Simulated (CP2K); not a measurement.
## NEXAFS of trimethylsilane from linear-response TDDFT

Where do the core excitations of trimethylsilane lie (C K edge), and which settings decide that?

Method: linear-response TDDFT with core-valence separation, all-electron GAPW, in CP2K 2026.2.

### Step 1. The structure

Bond lengths: C1–Si2 1.861 Å, Si2–C3 1.861 Å, Si2–C4 1.861 Å, C1–H5 1.094 Å, C1–H6 1.094 Å, C1–H7 1.094 Å, Si2–H8 1.485 Å, C3–H9 1.094 Å, C3–H10 1.094 Å, C3–H11 1.094 Å, C4–H12 1.094 Å, C4–H13 1.094 Å, C4–H14 1.094 Å. Angles: C1–Si2–C3 110.7°, C1–Si2–C4 110.7°, C1–Si2–H8 108.3°, C3–Si2–C4 110.7°, C3–Si2–H8 108.3°, C4–Si2–H8 108.3°, Si2–C1–H5 110.9°, Si2–C1–H6 111.0°, Si2–C1–H7 110.9°, H5–C1–H6 108.0°, H5–C1–H7 107.9°, H6–C1–H7 108.0°, Si2–C3–H9 110.9°, Si2–C3–H10 111.0°.

### Step 2. Relaxing the start structure

The start structure is a rough guess, built from the bonding pattern.

File run.inp:

```
&GLOBAL
  PROJECT mol
  RUN_TYPE GEO_OPT
  PRINT_LEVEL LOW
  PREFERRED_DIAG_LIBRARY SCALAPACK
&END GLOBAL
&MOTION
  &GEO_OPT
    OPTIMIZER BFGS
    MAX_ITER 60
    MAX_FORCE 6.0E-4
    MAX_DR 6.0E-3
    RMS_DR 3.0E-3
  &END GEO_OPT
&END MOTION
&FORCE_EVAL
  &DFT
    BASIS_SET_FILE_NAME BASIS_MOLOPT_UZH
    POTENTIAL_FILE_NAME POTENTIAL_UZH
    CHARGE 0
    &MGRID
      CUTOFF 320
      REL_CUTOFF 40
    &END MGRID
    &SCF
      EPS_SCF 1.0E-6
      MAX_SCF 60
    &END SCF
    &XC
      &XC_FUNCTIONAL PBE
      &END XC_FUNCTIONAL
    &END XC
  &END DFT
  &SUBSYS
    &CELL
      ABC 12 12 12
      PERIODIC XYZ
    &END CELL
    &TOPOLOGY
      &CENTER_COORDINATES
      &END CENTER_COORDINATES
    &END TOPOLOGY
    &COORD
      C     0.177100    1.688800   -0.501100
      Si   -0.110600    0.112600    0.444800
      C    -1.531400   -0.841300   -0.285500
      C     1.432300   -0.926900    0.473100
      H    -0.719600    2.315800   -0.497100
      H     0.437600    1.478700   -1.542900
      H     0.994200    2.266300   -0.058400
      H    -0.458500    0.466800    1.844200
      H    -1.721800   -1.755700    0.284300
      H    -1.321300   -1.126000   -1.320900
      H    -2.447700   -0.243200   -0.279000
      H     1.729900   -1.214200   -0.539900
      H     2.263800   -0.379300    0.926900
      H     1.275900   -1.842300    1.051600
    &END COORD
    &KIND C
      BASIS_SET TZV2P-MOLOPT-PBE-GTH-q4
      POTENTIAL GTH-PBE-q4
    &END KIND
    &KIND Si
      BASIS_SET TZV2P-MOLOPT-PBE-GTH-q4
      POTENTIAL GTH-PBE-q4
    &END KIND
    &KIND H
      BASIS_SET TZV2P-MOLOPT-PBE-GTH-q1
      POTENTIAL GTH-PBE-q1
    &END KIND
  &END SUBSYS
&END FORCE_EVAL
```

The run is started by

```
> OMP_NUM_THREADS=2 cp2k.psmp -i run.inp -o run.out
```

Numbers of over 12 decimals in the logs are rounded to 6 here.

The log of the run:

```text
 [... set-up and first SCF ...]
    12 DIIS/Diag.  0.86E-06    1.9     0.00000058       -26.9649578277 -1.76E-11
  *** SCF run converged in    12 steps ***
  Electronic density on regular grids:        -26.0000000001       -0.0000000001
  Core density on regular grids:               25.9999999976       -0.0000000024
  Total charge density on r-space grids:       -0.0000000025
  Total charge density g-space grids:          -0.0000000025
  Overlap energy of the core charge distribution:               2.59883e-06
[...]
Total charge density on r-space grids:       -0.0000000025
  Total charge density g-space grids:          -0.0000000025
  Overlap energy of the core charge distribution:               2.22568e-06
  Self energy of the core charge distribution:                -64.316579
  Core Hamiltonian energy:                                     19.741218
  Hartree energy:                                              27.654344
  Exchange-correlation energy:                                -10.044586
  Total energy:                                               -26.965599
 ENERGY| Total FORCE_EVAL ( QS ) energy [hartree]            -26.965599
```

It took 1.8 min on 2 threads of Arm Neoverse N1, shared host; peak memory 0.99 GiB; 3.1 min of CPU time.

The optimisation converged. Bond lengths (Å): C1–Si2 1.879, Si2–C3 1.879, Si2–C4 1.879, C–H 1.099, Si–H 1.501.

### Step 3. C K edge, PBEh(45%), aug-pc-1

One atom of each bonding pattern is excited: C1 (bonded to Si and 3 H), counted 3 times.

File run.inp:

```
&GLOBAL
  PROJECT mol
  RUN_TYPE ENERGY
  PRINT_LEVEL LOW
  PREFERRED_DIAG_LIBRARY SCALAPACK
&END GLOBAL
&FORCE_EVAL
  &DFT
    BASIS_SET_FILE_NAME EMSL_BASIS_SETS
    POTENTIAL_FILE_NAME POTENTIAL
    AUTO_BASIS RI_XAS MEDIUM
    CHARGE 0
    &MGRID
      CUTOFF 300
      REL_CUTOFF 50
      NGRIDS 5
    &END MGRID
    &QS
      METHOD GAPW
    &END QS
    &POISSON
      PERIODIC NONE
      PSOLVER WAVELET
    &END POISSON
    &SCF
      SCF_GUESS ATOMIC
      EPS_SCF 1.0E-07
      MAX_SCF 60
    &END SCF
    &XC
      &XC_FUNCTIONAL
        &HYB_GGA_XC_PBEH
          _BETA 0.45
        &END HYB_GGA_XC_PBEH
      &END XC_FUNCTIONAL
      &HF
        FRACTION 0.45
        &MEMORY
          MAX_MEMORY 6000
        &END MEMORY
      &END HF
    &END XC
    &XAS_TDP
      &DONOR_STATES
        DEFINE_EXCITED BY_INDEX
        ATOM_LIST 1
        STATE_TYPES 1s
        N_SEARCH 8
        LOCALIZE
      &END DONOR_STATES
      TAMM_DANCOFF T
      N_EXCITED 30
      GRID C 150 200
      &KERNEL
        RI_REGION 3
        &XC_FUNCTIONAL
          &HYB_GGA_XC_PBEH
            _BETA 0.45
          &END HYB_GGA_XC_PBEH
        &END XC_FUNCTIONAL
        &EXACT_EXCHANGE
          FRACTION 0.45
        &END EXACT_EXCHANGE
      &END KERNEL
    &END XAS_TDP
    &LOCALIZE
    &END LOCALIZE
  &END DFT
  &SUBSYS
    &CELL
      ABC 13 13 13
      PERIODIC NONE
    &END CELL
    &TOPOLOGY
      &CENTER_COORDINATES
      &END CENTER_COORDINATES
    &END TOPOLOGY
    &COORD
      C     0.178215    1.703663   -0.504388
      Si   -0.113451    0.115515    0.456730
      C    -1.545709   -0.848493   -0.285051
      C     1.444783   -0.934727    0.477628
      H    -0.719042    2.339312   -0.507745
      H     0.440103    1.489875   -1.551598
      H     0.999935    2.289431   -0.067597
      H    -0.464358    0.474149    1.871100
      H    -1.742293   -1.771083    0.279768
      H    -1.331627   -1.133139   -1.326397
      H    -2.470274   -0.253344   -0.285431
      H     1.741721   -1.221985   -0.542264
      H     2.286464   -0.390735    0.930118
      H     1.295535   -1.858439    1.055128
    &END COORD
    &KIND C
      BASIS_SET aug-pc-1
      POTENTIAL ALL
    &END KIND
    &KIND Si
      BASIS_SET aug-pc-1
      POTENTIAL ALL
    &END KIND
    &KIND H
      BASIS_SET aug-pc-1
      POTENTIAL ALL
    &END KIND
  &END SUBSYS
&END FORCE_EVAL
```

The log of the run:

```text
[banner, memory and clock lines left out]
 [... set-up lines ...]
 [... banner ...]
 TOTAL NUMBERS AND MAXIMUM NUMBERS
  Total number of            - Atomic kinds:                                   3
                             - Atoms:                                         14
                             - Shell sets:                                    82
                             - Shells:                                        88
                             - Primitive Cartesian functions:                138
                             - Cartesian basis functions:                    194
                             - Spherical basis functions:                    186
  Maximum angular momentum of the orbital basis functions:                     2
 SCF PARAMETERS         Density guess:                                    ATOMIC
                        max_scf:                                              60
                        max_scf_history:                                       0
                        max_diis:                                              4
                        eps_scf:                                        1.00E-07
                        eps_scf_history:                                0.00E+00
                        eps_diis:                                       1.00E-01
                        eps_eigval:                                     1.00E-05
                        level_shift [a.u.]:                             0.000000
                        Mixing method:                           DIRECT_P_MIXING
                        No outer SCF
 Extrapolation method: initial_guess
 Number of electrons:                                                         42
 Number of occupied orbitals:                                                 21
 Number of molecular orbitals:                                                21
 Number of orbital functions:                                                186
 Number of independent orbital functions:                                    186
 SCF WAVEFUNCTION OPTIMIZATION
  Step     Update method      Time    Convergence         Total energy    Change
     1 P_Mix/Diag. 0.40E+00   21.7     0.87911600      -410.2877309883 -4.10E+02
     2 P_Mix/Diag. 0.40E+00    5.0     0.65391645      -409.8622076009  4.26E-01
     3 P_Mix/Diag. 0.40E+00    5.1     0.45984262      -409.7015185408  1.61E-01
     4 P_Mix/Diag. 0.40E+00    5.0     0.32484746      -409.6436182663  5.79E-02
     5 P_Mix/Diag. 0.40E+00    5.0     0.23055080      -409.6232362703  2.04E-02
     6 P_Mix/Diag. 0.40E+00    5.0     0.16352928      -409.6163189596  6.92E-03
     7 P_Mix/Diag. 0.40E+00    5.0     0.11551829      -409.6141383576  2.18E-03
     8 P_Mix/Diag. 0.40E+00    5.1     0.08114345      -409.6135636379  5.75E-04
     9 DIIS/Diag.  0.76E-03    5.1     0.07258523      -409.6134934996  7.01E-05
    10 DIIS/Diag.  0.37E-04    5.1     0.00011590      -409.6138064585 -3.13E-04
    11 DIIS/Diag.  0.11E-04    4.9     0.00002284      -409.6138064642 -5.73E-09
    12 DIIS/Diag.  0.10E-04    5.0     0.00002029      -409.6138064644 -1.22E-10
    13 DIIS/Diag.  0.14E-05    5.0     0.00001681      -409.6138064646 -2.10E-10
    14 DIIS/Diag.  0.26E-06    5.0     0.00000136      -409.6138064646 -1.43E-11
    15 DIIS/Diag.  0.78E-07    5.1     0.00000008      -409.6138064646 -7.96E-13
  *** SCF run converged in    15 steps ***
  Electronic density on regular grids:        -30.4271673765       11.5728326235
  Core density on regular grids:               42.0000000000       -0.0000000000
  Hard and soft densities (Lebedev):         -241.1126171607     -229.5397850493
  Total Rho_soft + Rho1_hard - Rho1_soft      -41.9999994878
  Total charge density (r-space):               0.0000005122
  Total Rho_soft + Rho0_soft (g-space):         0.0000001292
  Overlap energy of the core charge distribution:               6.15497e-06
  Self energy of the core charge distribution:               -227.103387
  Core Hamiltonian energy:                                   -178.893383
  Hartree energy:                                              72.770319
  Exchange-correlation energy:                                 -7.972964
  Hartree-Fock Exchange energy:                               -17.757416
  GAPW| Exc from hard and soft atomic rho1:                   -14.999121
  GAPW| local Eh = 1 center integrals:                        -35.657861
  Total energy:                                              -409.613806
  !===========================================================================!
  !                              XAS TDP                                      !
  !    Starting TDDFPT driven X-rays absorption spectroscopy calculations     !
  !===========================================================================!
  # Create and initialize the XAS_TDP environment
 LOCALIZE| The spread relative to a set of orbitals is computed
 LOCALIZE| Orbitals to be localized: Those with index between          1 and        8
 LOCALIZE| Spread defined by the Berry phase operator
 LOCALIZE| Optimal unitary transformation generated by Jacobi algorithm
  XAS_TDP| Reference calculation: Restricted Closed-Shell Kohn-Sham
  XAS_TDP| Tamm-Dancoff Approximation (TDA): On
  XAS_TDP| Transition Dipole Representation: VELOCITY
  XAS_TDP| EPS_PGF_XAS: 1.0E-05 (= EPS_PGF_ORB)
  XAS_TDP| EPS_FILTER: 1.0E-10
  XAS_TDP| Radial Grid(s) Info: Kind,  na,  nr
                                   C, 150, 200
  XAS_TDP| RI Region's Radius:  3.00 Ang
  XAS_TDP| XC Kernel Functional(s) used for the kernel:
 [... set-up lines ...]
  XAS_TDP| Exact Exchange Kernel: Yes
  EXACT_EXCHANGE| Scale: 0.450
  EXACT_EXCHANGE| Potential : Coulomb
  EXACT_EXCHANGE| EPS_SCREENING: 1.0E-08
  XAS_TDP| Overlap matrix occupation:  1.00
  # Localizing core orbitals for better identification
    Spread Functional     sum_in -w_i ln(|z_in|^2)    sum_in w_i(1-|z_in|^2)
                          sum_in w_i(1-|z_in|^2)/n
    Initial Spread (Berry) :                13.5214486072       12.7042712563
                                             1.5880339070
    Localization by iterative Jacobi rotation
    Localization  for spin   1 converged in   2325 iterations
    Spread Functional     sum_in -w_i ln(|z_in|^2)    sum_in w_i(1-|z_in|^2)
                          sum_in w_i(1-|z_in|^2)/n
    Total Spread (Berry) :                   1.4891267489        1.4850074961
                                             0.1856259370
  # Diagonalize localized MOs wrt the KS matrix in the subspace of each excited
    atom for better donor state identification.
  # Assign the relevant subset of the    8  lowest energy MOs to excited atoms
                    Associated    Associated        Distance to   MO spread (Ang^2)
  Spin  MO index    atom index     atom kind    MO center (Ang)   -w_i ln(|z_ij|^2)
     1         3             1             C          4.515E-05           2.773E-02
  # Integrating the xc kernel on the atomic grids ...
      Excited atom, natoms in RI_REGION:
                 1                    6
  # Computing the RI 3-center Coulomb integrals ...
  # Computing the RI 3-center Exchange integrals for batch    1(/   1) of 1 atoms of kind: C
  # Start of calculations for donor state of type 1s for atom   1 of kind C
    The following localized MO(s) have been associated with the donor state(s)
    based on the overlap with the components of a minimal STO basis:
                                             Spin   MO index     overlap(sum)
                                                1          3          0.99463
    The next best overlap for spin 1 is 0.00000 for MO with index    1
    Mulliken population analysis retricted to the associated MO(s) yields:
                                                  Spin  MO index     charge
                                                     1         3      0.995
    Calculations done:
    First singlet XAS excitation energy (eV):                282.918769
  !===========================================================================!
  !     End of TDDFPT driven X-rays absorption spectroscopy calculations      !
  !===========================================================================!
 ENERGY| Total FORCE_EVAL ( QS ) energy [hartree]           -409.613806
```

It took 1.7 min on 2 threads; peak memory 1.9 GiB.

186 basis functions. The leading line of an atom is its first one with 35 % of the strongest within 2.5 eV of its lowest line over the strength cut. The first lines with a strength over 0.0015, states within 0.01 eV together:

```tsv
atom	energy (eV)	states	strength, one atom
C1 (bonded to Si and 3 H), 3 alike	282.92	1	0.0026
	283.69	2	0.0342
	284.33	1	0.0044
	284.58	1	0.0040
	284.68	1	0.0110
	284.82	1	0.0017
	284.95	1	0.0041
```

On this uncorrected scale the thresholds (GW2X ionisation energy less its shift, from the run below) lie at C1 284.9 eV; lines above them are discretised continuum.

Broadened with Gaussians of full width 0.5 eV, alike atoms added (oscillator strength per eV; rows of zeros left out):

```tsv
E (eV)	sum
282.50	0.002
282.75	0.011
283.00	0.015
283.25	0.026
283.50	0.126
283.75	0.186
284.00	0.078
284.25	0.045
284.50	0.088
284.75	0.104
285.00	0.063
285.25	0.069
285.50	0.125
285.75	0.154
286.00	0.154
286.25	0.085
286.50	0.028
286.75	0.024
287.00	0.026
287.25	0.025
```

### Step 4. GW2X correction, C K edge

Changed: GW2X switched on. The orbitals of the earlier run with this functional and basis are copied in, so most of the SCF is skipped.

Changes to run.inp since step 3:

```diff
@@ -25,3 +25,3 @@
     &SCF
-      SCF_GUESS ATOMIC
+      SCF_GUESS RESTART
       EPS_SCF 1.0E-07
@@ -64,2 +64,4 @@
       &END KERNEL
+      &GW2X
+      &END GW2X
     &END XAS_TDP
```

The log of the run:

```text
 [... SCF ...]
 Total energy:                                              -409.613806
 [...]
  # Start of calculations for donor state of type 1s for atom   1 of kind C
    The following localized MO(s) have been associated with the donor state(s)
    based on the overlap with the components of a minimal STO basis:
                                             Spin   MO index     overlap(sum)
                                                1          3          0.99463
    The next best overlap for spin 1 is 0.00000 for MO with index    1
    Mulliken population analysis retricted to the associated MO(s) yields:
                                                  Spin  MO index     charge
                                                     1         3      0.995
    - GW2X correction for donor MO with spin  1 and MO index    3:
                             iteration                convergence (eV)
                                     1                       11.585100
                                     2                        1.642483
                                     3                        0.015110
                                     4                        0.000001
      Final GW2X shift for this donor MO (eV):   5.798420
    Calculations done:
    First singlet XAS excitation energy (eV):                288.717186
    Ionization potentials for XPS (GW2X):                    290.741056
  !===========================================================================!
  !     End of TDDFPT driven X-rays absorption spectroscopy calculations      !
  !===========================================================================!
 ENERGY| Total FORCE_EVAL ( QS ) energy [hartree]           -408.345229
```

Wall time 35 s (2 threads); peak memory 1.9 GiB; 61 s of CPU time.

The closing ENERGY line (-408.345 Ha) differs from the SCF total energy (-409.614 Ha); it is printed after the GW2X step and isn't used here.

Against PBEh(45%) in aug-pc-1, the leading line moves by +5.80 eV, to 289.49 eV.

```tsv
atom	GW2X shift (eV)	core ionisation energy (eV)	leading line (eV)	term value (eV)
C1	5.80	290.74	289.49	1.25
```

### Step 5. Another functional, C K edge

Changed: functional from PBEh(45%) to PBEh(60%).

Changes to run.inp since step 3:

```diff
@@ -32,3 +32,3 @@
         &HYB_GGA_XC_PBEH
-          _BETA 0.45
+          _BETA 0.60
         &END HYB_GGA_XC_PBEH
@@ -36,3 +36,3 @@
       &HF
-        FRACTION 0.45
+        FRACTION 0.6
         &MEMORY
@@ -57,3 +57,3 @@
           &HYB_GGA_XC_PBEH
-            _BETA 0.45
+            _BETA 0.60
           &END HYB_GGA_XC_PBEH
@@ -61,3 +61,3 @@
         &EXACT_EXCHANGE
-          FRACTION 0.45
+          FRACTION 0.6
         &END EXACT_EXCHANGE
```

The log of the run:

```text
 [... SCF ...]
 Total energy:                                              -409.651920
 [...]
  # Start of calculations for donor state of type 1s for atom   1 of kind C
    The following localized MO(s) have been associated with the donor state(s)
    based on the overlap with the components of a minimal STO basis:
                                             Spin   MO index     overlap(sum)
                                                1          3          0.99520
    The next best overlap for spin 1 is 0.00000 for MO with index    1
    Mulliken population analysis retricted to the associated MO(s) yields:
                                                  Spin  MO index     charge
                                                     1         3      0.995
    Calculations done:
    First singlet XAS excitation energy (eV):                287.653713
  !===========================================================================!
  !     End of TDDFPT driven X-rays absorption spectroscopy calculations      !
  !===========================================================================!
 ENERGY| Total FORCE_EVAL ( QS ) energy [hartree]           -409.651920
```

Run time: 1.9 min. Hardware: 2 threads; peak memory 1.9 GiB.

Against PBEh(45%) in aug-pc-1, the leading line moves by +4.63 eV, to 288.32 eV; the strength of C1's goes from 0.0342 to 0.0668. The next line of C1 over the strength cut lies 0.81 eV higher, against 0.64.

[end of part 1 of 2]

[Banner, clock and machine lines of the logs are left out without a mark of their own.]

[Logs are printed without paths, hosts, clocks, repeated set-up lines and the standing remarks that a program may print on its own settings, such as how far it seeks lower states.]

[Hosts, paths, dates, database ids (printed as entryN), source tags and the programs' standing remarks are cut or masked in the printed files.]
